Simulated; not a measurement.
# The 2H-MoSe2 bilayer (2H stacking) under a gate, part 3 of 3

Wanted: Fermi level and gate voltage of the 2H-MoSe2 bilayer (2H stacking) as it is charged.

Plane-wave DFT, PBE-D3(BJ), built-in PAW.

So far. Step 8 (Gated layer, added electrons -1×10¹³ per cm²): Against the uncharged case this takes -1.28 V.

## Step 9: Gated layer, added electrons -3×10¹³ per cm²

Contents of input.yaml:

```yaml
crystal:
  lattice:
    - [3.2799994076, 0.0, 0.0]
    - [-1.6399997038, 2.8405628114, 0.0]
    - [0.0, 0.0, 49.9227475651]
  atoms:
    - { symbol: Se, position: [0.3333333333, 0.6666666667, 0.4026220707] }
    - { symbol: Mo, position: [0.0, 0.0, 0.436167581] }
    - { symbol: Se, position: [0.3333333333, 0.6666666667, 0.469709375] }
    - { symbol: Se, position: [0.0, 0.0, 0.530290625] }
    - { symbol: Mo, position: [0.3333333333, 0.6666666667, 0.563832419] }
    - { symbol: Se, position: [0.0, 0.0, 0.5973779293] }
  periodic: [true, true, false]
  symmetry: { detect: true }
total_charge: 0.027951
kpoints:
  mp_grid: { grid: [48, 48, 1] }
  band_path:
    path: [[0, 0, 0], [0.5, 0, 0], [0.33333333, 0.33333333, 0], [0, 0, 0]]
    npoints: 16
hamiltonian:
  xc: pbe
  dispersion: d3bj
scf:
  occupations: { method: fermi_dirac, width: 0.02585 }
  convergence: { dr2_threshold: 1.0e-10 }
output:
  forces: true
  eigenvalues: true
  write_potential: true
  write_density: true
  volumetric_format: npy
external_charges:
  - { charge: 0, barrier: 10, axis: 3, height: 33.323, sigma: 0.25 }
  - { charge: -0.027951, axis: 3, height: 34.823, sigma: 0.5 }
```

Started as:

```console
$ dft run input.yaml --threads 4 --pin off --max-ram 16384MiB --backend cpu --events-out ev --progress --plain --runs-dir out
```

Numbers of over 12 decimals in the logs are rounded to 6 here.

Log:

```text
[...]
Crystal: 6 atoms, lattice volume = 465.132 Å³
Basis set: ecut = 420 eV, 9275 PW (Γ), exchange–correlation on 48×48×720 points (8 copies of the dense FFT grid, shifted against one another)
Bands: 56, of which v1, the nominal top of the filled ones, is band 46 counted from 1 (45 counted from 0)
Symmetry: 6 space group operations
k-points: 217 of 2304 (time reversal used)
[...]
--- Band table (eV; the first three rows and the last of 217) ---
  k-point 0: bands = [... 42 lower, -7.3533, -7.3533, -6.8298, -6.0835, -3.5099, -3.5099, -3.3581, -3.3581, ... 6 higher]
  k-point 1: bands = [... 42 lower, -7.3639, -7.3316, -6.8280, -6.0899, -3.5293, -3.5015, -3.3787, -3.3553, ... 6 higher]
  k-point 2: bands = [... 42 lower, -7.3952, -7.2751, -6.8233, -6.1101, -3.5843, -3.4783, -3.4370, -3.3645, ... 6 higher]
  k-point 216: bands = [... 42 lower, -8.5290, -8.3844, -6.4447, -6.2367, -4.8538, -4.6886, -4.1225, -3.5038, ... 6 higher]
[key lines of the parts left out:]
SCF converged after 18 iterations
Free energy (F): -31794.658876 eV
Fermi energy:    -6.143296 eV
```

Wall time 9.9 min (4 threads of Arm Neoverse N1, shared host); peak memory 3.5 GiB.

The electronic bands at the labelled points (eV, zero at the Fermi level):

```tsv
point	band 43	band 44	band 45	band 46	band 47	band 48	band 49	band 50
Γ	-1.21	-1.21	-0.69	0.06	2.63	2.63	2.79	2.79
halfway	-1.45	-1.37	-1.10	-0.93	1.47	1.89	1.98	2.21
M	-1.02	-0.92	-0.84	-0.69	1.70	1.87	2.06	2.32
halfway	-2.28	-1.98	-0.55	-0.34	1.62	1.80	2.33	2.52
K	-2.39	-2.24	-0.30	-0.09	1.29	1.45	2.02	2.64
halfway	-1.31	-1.13	-1.01	-0.84	1.17	1.65	1.95	2.04
Γ	-1.21	-1.21	-0.69	0.06	2.63	2.63	2.79	2.79
```

Against the uncharged case this takes -2.81 V.

## Step 10: Gated layer, added electrons -6×10¹³ per cm²

Edit input.yaml of step 9 so:

```diff
@@ -14,3 +14,3 @@
   symmetry: { detect: true }
-total_charge: 0.027951
+total_charge: 0.055902
 kpoints:
@@ -29,2 +29,3 @@
   eigenvalues: true
+  dos: { projected: true, e_range: [-3, 3], de: 0.01 }
   write_potential: true
@@ -32,4 +33,5 @@
   volumetric_format: npy
+  elf: true
 external_charges:
   - { charge: 0, barrier: 10, axis: 3, height: 33.323, sigma: 0.25 }
-  - { charge: -0.027951, axis: 3, height: 34.823, sigma: 0.5 }
+  - { charge: -0.055902, axis: 3, height: 34.823, sigma: 0.5 }
```

Log:

```text
[...]
Crystal: 6 atoms, lattice volume = 465.132 Å³
Basis set: ecut = 420 eV, 9275 PW (Γ), exchange–correlation on 48×48×720 points (8 copies of the dense FFT grid, shifted against one another)
Bands: 56, of which v1, the nominal top of the filled ones, is band 46 counted from 1 (45 counted from 0)
Symmetry: 6 space group operations
k-points: 217 of 2304 (time reversal used)
[...]
--- Band table (eV; the first three rows and the last of 217) ---
  k-point 0: bands = [... 42 lower, -8.3851, -8.3851, -7.8836, -7.1551, -4.6321, -4.6321, -4.4390, -4.4390, ... 6 higher]
  k-point 1: bands = [... 42 lower, -8.3957, -8.3654, -7.8804, -7.1617, -4.6518, -4.6233, -4.4625, -4.4443, ... 6 higher]
  k-point 2: bands = [... 42 lower, -8.4270, -8.3177, -7.8718, -7.1822, -4.7076, -4.5984, -4.5310, -4.4638, ... 6 higher]
  k-point 216: bands = [... 42 lower, -9.6380, -9.3996, -7.5631, -7.2739, -5.9799, -5.7233, -5.2116, -4.5532, ... 6 higher]
[key lines of the parts left out:]
SCF converged after 19 iterations
Free energy (F): -31794.430420 eV
Fermi energy:    -7.266626 eV
```

Run time: 10 min. Hardware: 4 threads; peak memory 3.5 GiB.

Against the uncharged case this takes -5.05 V.

## Step 11: Gated layer, added electrons -10×10¹³ per cm²

Edit input.yaml of step 10 so:

```diff
@@ -14,3 +14,3 @@
   symmetry: { detect: true }
-total_charge: 0.055902
+total_charge: 0.09317
 kpoints:
@@ -36,2 +36,2 @@
   - { charge: 0, barrier: 10, axis: 3, height: 33.323, sigma: 0.25 }
-  - { charge: -0.055902, axis: 3, height: 34.823, sigma: 0.5 }
+  - { charge: -0.09317, axis: 3, height: 34.823, sigma: 0.5 }
```

Log:

```text
[...]
Crystal: 6 atoms, lattice volume = 465.132 Å³
Basis set: ecut = 420 eV, 9275 PW (Γ), exchange–correlation on 48×48×720 points (8 copies of the dense FFT grid, shifted against one another)
Bands: 56, of which v1, the nominal top of the filled ones, is band 46 counted from 1 (45 counted from 0)
Symmetry: 6 space group operations
k-points: 217 of 2304 (time reversal used)
[...]
--- Band table (eV; the first three rows and the last of 217) ---
  k-point 0: bands = [... 42 lower, -9.8089, -9.8089, -9.2979, -8.5981, -6.1125, -6.1125, -5.9087, -5.9087, ... 6 higher]
  k-point 1: bands = [... 42 lower, -9.8195, -9.7899, -9.2931, -8.6049, -6.1323, -6.1036, -5.9338, -5.9162, ... 6 higher]
  k-point 2: bands = [... 42 lower, -9.8506, -9.7465, -9.2799, -8.6257, -6.1883, -6.0781, -6.0063, -5.9398, ... 6 higher]
  k-point 216: bands = [... 42 lower, -11.1061, -10.7901, -9.0424, -8.7028, -7.4617, -7.1520, -6.6714, -5.9736, ... 6 higher]
[key lines of the parts left out:]
SCF converged after 17 iterations
Free energy (F): -31794.035524 eV
Fermi energy:    -8.749643 eV
```

Elapsed: 9.9 min, on 4 threads; peak memory 3.5 GiB; 40 min of CPU time.

The density of states has structure finer than the step of the table below, so its rows give means over 0.2 eV, whole bins alone (the curve runs from -3 to 1.99 eV). Peaks (eV: height): -2.95: 10.4, -2.26: 10.8, -1.84: 9.53, -1.78: 9.30, -0.89: 8.58, -0.49: 9.02, 1.86: 8.57.

Table of density of states by energy, zero at the Fermi level; means over each step:

```tsv
energy (eV)	density of states (states/eV a cell)
-2.8	5.36
-2.6	3.75
-2.4	3.73
-2.2	6.05
-2.0	5.49
-1.8	7.74
-1.6	6.23
-1.4	5.04
-1.2	5.23
-1.0	5.59
-0.8	5.18
-0.6	6.07
-0.4	3.82
-0.2	1.86
0.0	0.883
0.2	0.111
0.4	0
0.6	0
0.8	0
1.0	0
1.2	0.857
1.4	3.02
1.6	4.42
1.8	4.91
```

Against the uncharged case this takes -8.02 V.

## Step 12: The series together

This step: plane-wave DFT, PBE-D3(BJ), built-in PAW; charging by gates.

The potential behind each gate is read from every run and counted from the uncharged case.

Voltage on the gate against the layer's Fermi level, from the uncharged case. Table of gate voltage by added electrons:

```tsv
added electrons (10¹³ per cm²)	gate voltage (V)
-10.00	-8.02
-6.00	-5.05
-3.00	-2.81
-1.00	-1.28
0.00	0
1.00	1.25
3.00	2.71
6.00	4.80
10.00	7.45
```

Charge step over voltage step between neighbouring densities. Total capacitance against added electrons:

```tsv
added electrons (10¹³ per cm²)	total capacitance (µF/cm²)
-8.00	2.16
-4.50	2.14
-2.00	2.09
-0.50	1.26
0.50	1.28
2.00	2.20
4.50	2.30
8.00	2.41
```

Work function of the face away from the gate. The work function of the far face by added electrons:

```tsv
added electrons (1e13 /cm²)	work function of the far face (eV)
-10.00	5.01
-6.00	5.01
-3.00	5.01
-1.00	5.01
0.00	4.50
1.00	4.01
3.00	4.04
6.00	4.09
10.00	4.14
```

By hand: 10¹³ electrons per cm² are 0.001 e/Å², which by Gauss's law end a field of 0.181 V/Å. At 10×10¹³ holes per cm² the field towards a gate is 1.810 V/Å, which over the 5 Å from the outer atoms would drop 9.05 V; the run needs 8.02 V.

## Step 13: Varying the input: scf.occupations.width = 0.025

This step: plane-wave DFT, PBE-D3(BJ), built-in PAW.

A run with a changed input: it repeats the earlier run at 1 × 10¹³ added electrons per cm² with scf.occupations.width from 0.02585 to 0.025.

input.yaml, the sections that differ from step 11:

```yaml
total_charge: -0.009317
scf:
  occupations: { method: fermi_dirac, width: 0.025 }
  convergence: { dr2_threshold: 1.0e-10 }
output:
  forces: true
  eigenvalues: true
  write_potential: true
  write_density: true
  volumetric_format: npy
external_charges:
  - { charge: 0, barrier: 10, axis: 3, height: 33.323, sigma: 0.25 }
  - { charge: 0.009317, axis: 3, height: 34.823, sigma: 0.5 }
# crystal, kpoints, hamiltonian: as in step 11
```

Log:

```text
[...]
Crystal: 6 atoms, lattice volume = 465.132 Å³
Basis set: ecut = 420 eV, 9275 PW (Γ), exchange–correlation on 48×48×720 points (8 copies of the dense FFT grid, shifted against one another)
Bands: 56, of which v1, the nominal top of the filled ones, is band 46 counted from 1 (45 counted from 0)
Symmetry: 6 space group operations
k-points: 217 of 2304 (time reversal used)
[...]
SCF iter   1: F=—  HF=-31796.811142 eV  |F-HF|=—  |Δ(HF+E_count)|=         —  Δρ=3.55e-2  dr2=8.58e0  ethr=3.10e-3  ⟨swp⟩=18.7  Hψ=79385  notcnv=0
[...]
SCF iter  17: F=-31794.861641 eV  HF=-31794.861641 eV  |F-HF|=4.66e-10  |Δ(HF+E_count)|=  5.93e-10  Δρ=2.94e-8  dr2=7.75e-12  ethr=1.00e-12  ⟨swp⟩=9.3  Hψ=69969  notcnv=0
SCF 1 converged in 17 iterations: F = -31794.861641 eV  dr2 = 7.75e-12
[...]
SCF converged after 17 iterations
[...]
Free energy (F): -31794.861641 eV
[...]
Internal energy: -31794.860839 eV  (E = F + TS)
E sigma→0 (E₀):  -31794.861240 eV
Entropy (-TS):   -0.000803 eV (-0.134 meV/atom)
Fermi energy:    -3.611746 eV
[...]
--- Forces (eV/Å), atoms and charges each counted from 1 ---
  atom   1  Se     0.00000000    -0.00000000    -0.00470237
  atom   2  Mo     0.00000000     0.00000000     0.00205271
  atom   3  Se     0.00000000    -0.00000000     0.00228657
  atom   4  Se     0.00000000     0.00000000    -0.01323624
  atom   5  Mo     0.00000000    -0.00000000     0.01460992
  atom   6  Se    -0.00000000     0.00000000    -0.00783654
  external charge   1     0.00000000     0.00000000     0.00766858
  external charge   2     0.00000000     0.00000000    -0.00084258
  max |Σ_I F_I| component, the external charges' with the atoms': 4.67e-8 eV/Å
--- Band table (eV; the first three rows and the last of 217) ---
  k-point 0: bands = [... 42 lower, -5.9877, -5.9877, -5.4402, -4.6661, -2.0489, -2.0489, -1.9717, -1.9717, ... 6 higher]
  k-point 1: bands = [... 42 lower, -5.9983, -5.9679, -5.4391, -4.6724, -2.0678, -2.0413, -1.9928, -1.9627, ... 6 higher]
  k-point 2: bands = [... 42 lower, -6.0055, -5.9016, -5.4363, -4.6921, -2.1211, -2.0519, -2.0210, -1.9391, ... 6 higher]
  k-point 216: bands = [... 42 lower, -7.0804, -7.0294, -4.9944, -4.8582, -3.3822, -3.3226, -2.7054, -2.1123, ... 6 higher]
```

Wall time 9.5 min (4 threads); peak memory 3.5 GiB.

Numbers from this step:

* energy at zero smearing: -31794.8612 eV
* potential beyond the upper barrier and gate, less the barrier, from the Fermi level: 3.212 eV

The electronic bands at the labelled points (eV, zero at the Fermi level):

```tsv
point	band 43	band 44	band 45	band 46	band 47	band 48	band 49	band 50
Γ	-2.38	-2.38	-1.83	-1.05	1.56	1.56	1.64	1.64
halfway	-2.61	-2.52	-2.19	-2.09	0.36	0.74	0.89	1.06
M	-2.10	-2.02	-2.01	-1.84	0.64	0.70	0.97	1.17
halfway	-3.41	-3.12	-1.63	-1.49	0.55	0.65	1.25	1.38
K	-3.47	-3.42	-1.38	-1.25	0.23	0.29	0.91	1.50
halfway	-2.39	-2.31	-2.07	-2.01	0.06	0.51	0.87	0.92
Γ	-2.38	-2.38	-1.83	-1.05	1.56	1.56	1.64	1.64
```

```tsv
quantity	this run	earlier run	difference
potential beyond the upper barrier and gate, less the barrier, from the Fermi level (eV)	3.212	3.214	-0.0021
```

Nothing in the table moves by 0.01 in its unit.

## Step 14: A changed input

Another changed input: it repeats the earlier run at 1 × 10¹³ added electrons per cm² with basis.ecutwfc to 350 eV, scf.occupations.method from fermi_dirac to methfessel_paxton and scf.occupations.width from 0.02585 to 0.025.

Edit input.yaml of step 13 so:

```diff
@@ -24,3 +24,3 @@
 scf:
-  occupations: { method: fermi_dirac, width: 0.025 }
+  occupations: { method: methfessel_paxton, width: 0.025 }
   convergence: { dr2_threshold: 1.0e-10 }
@@ -35 +35,3 @@
   - { charge: 0.009317, axis: 3, height: 34.823, sigma: 0.5 }
+basis:
+  ecutwfc: "350 eV"
```

Log:

```text
Warning: basis.ecutwfc = 350 eV is below the records' recommended 420 eV, and the density's cutoff is lower with it unless basis.ecutrho_ratio is high enough to keep the records' density cutoff: compare with a run at a higher cutoff
[...]
Crystal: 6 atoms, lattice volume = 465.132 Å³
Basis set: ecut = 350 eV, 6717 PW (Γ), exchange–correlation on 48×48×640 points (8 copies of the dense FFT grid, shifted against one another)
Bands: 56, of which v1, the nominal top of the filled ones, is band 46 counted from 1 (45 counted from 0)
Symmetry: 6 space group operations
k-points: 217 of 2304 (time reversal used)
[...]
SCF iter   1: F=—  HF=-31796.800938 eV  |F-HF|=—  |Δ(HF+E_count)|=         —  Δρ=3.55e-2  dr2=8.58e0  ethr=3.10e-3  ⟨swp⟩=18.6  Hψ=78161  notcnv=0
[...]
SCF iter  16: F=-31794.850000 eV  HF=-31794.850000 eV  |F-HF|=8.15e-10  |Δ(HF+E_count)|=    0.00e0  S|Δr|=    0.00e0  Δρ=5.85e-8  dr2=2.95e-11  ethr=1.00e-12  ⟨swp⟩=26.2  Hψ=96160  notcnv=0
SCF 1 converged in 16 iterations: F = -31794.850000 eV  dr2 = 2.95e-11
[...]
SCF converged after 16 iterations
Stability not checked: this state was not tested for a lower state beside it, because cold or Methfessel-Paxton smearing, or corrected tetrahedra, fill the levels in a way that the test cannot read (fill_not_monotonic; see scf.lower_state_search)
Free energy (F): -31794.850000 eV
[...]
Internal energy: -31794.849984 eV  (E = F + TS)
E sigma→0 (E₀):  -31794.849996 eV
Entropy (-TS):   -0.000015 eV (-0.003 meV/atom)
Fermi energy:    -3.575439 eV
[...]
--- Forces (eV/Å), atoms and charges each counted from 1 ---
  atom   1  Se     0.00000000    -0.00000000    -0.00756937
  atom   2  Mo     0.00000000     0.00000000     0.00209672
  atom   3  Se     0.00000000    -0.00000000     0.00524407
  atom   4  Se     0.00000000     0.00000000    -0.01622487
  atom   5  Mo     0.00000000     0.00000000     0.01462361
  atom   6  Se     0.00000000     0.00000000    -0.00499761
  external charge   1     0.00000000     0.00000000     0.00767008
  external charge   2     0.00000000     0.00000000    -0.00084232
  max |Σ_I F_I| component, the external charges' with the atoms': 2.98e-7 eV/Å
--- Band table (eV; the first three rows and the last of 217) ---
  k-point 0: bands = [... 42 lower, -5.9886, -5.9886, -5.4408, -4.6667, -2.0496, -2.0496, -1.9724, -1.9724, ... 6 higher]
  k-point 1: bands = [... 42 lower, -5.9992, -5.9688, -5.4397, -4.6730, -2.0685, -2.0420, -1.9935, -1.9634, ... 6 higher]
  k-point 2: bands = [... 42 lower, -6.0064, -5.9024, -5.4370, -4.6927, -2.1218, -2.0526, -2.0217, -1.9398, ... 6 higher]
  k-point 216: bands = [... 42 lower, -7.0810, -7.0299, -4.9956, -4.8593, -3.3834, -3.3237, -2.7056, -2.1126, ... 6 higher]
```

The job ended after 6.5 min (4 threads; peak memory 2.7 GiB).

```tsv
quantity	this run	earlier run	difference
potential beyond the upper barrier and gate, less the barrier, from the Fermi level (eV)	3.175	3.214	-0.039
```

It moves by -0.0386 eV.

The change shows in the results, which are not taken further.

## Step 15: Outcome

- gap with uncharged gates: 1.09 eV
- gate voltage at 10×10¹³ holes per cm²: -8.02 V
- gate voltage at 10×10¹³ electrons per cm²: +7.45 V
- total capacitance near 8×10¹³ holes per cm²: 2.16 µF/cm²

What this shows: Putting 10×10¹³ holes per cm² on the layer takes -8.02 V on the gate; how far the Fermi level moves against the bands is taken for single layers without spin and with an even electron count alone. Between the first holes and the first electrons the voltage runs over 2.53 V: the drop across the plates for that charge, plus the way of the Fermi level through the region of the 1.09 eV gap. The zero of the voltage lies where the smearing puts the uncharged Fermi level. Plates 5 Å apart would give 1.77 µF/cm² in vacuum; the computed total runs from 1.3 to 2.41 µF/cm². A value over that of the plates means that the screening charge has its centre outside the outer atoms; a low density of states works the other way. Few carriers sample few k-points, so the slopes at the lowest densities depend on the mesh and on the temperature. The gates are charged sheets behind model barriers, not atoms. Spin-orbit coupling is left out, which matters for the bands of elements this heavy.

[Logs are printed without paths, hosts, clocks, repeated set-up lines and the standing remarks that a program may print on its own settings, such as how far it seeks lower states.]

[Hosts, paths, dates, database ids (printed as entryN), source tags and the programs' standing remarks are cut or masked in the printed files.]

[Maps of the electrostatic potential energy from the program leave out the sawtooth potential of an applied field or a dipole correction, so their vacuum need not be flat; planar profiles and work functions include it.]
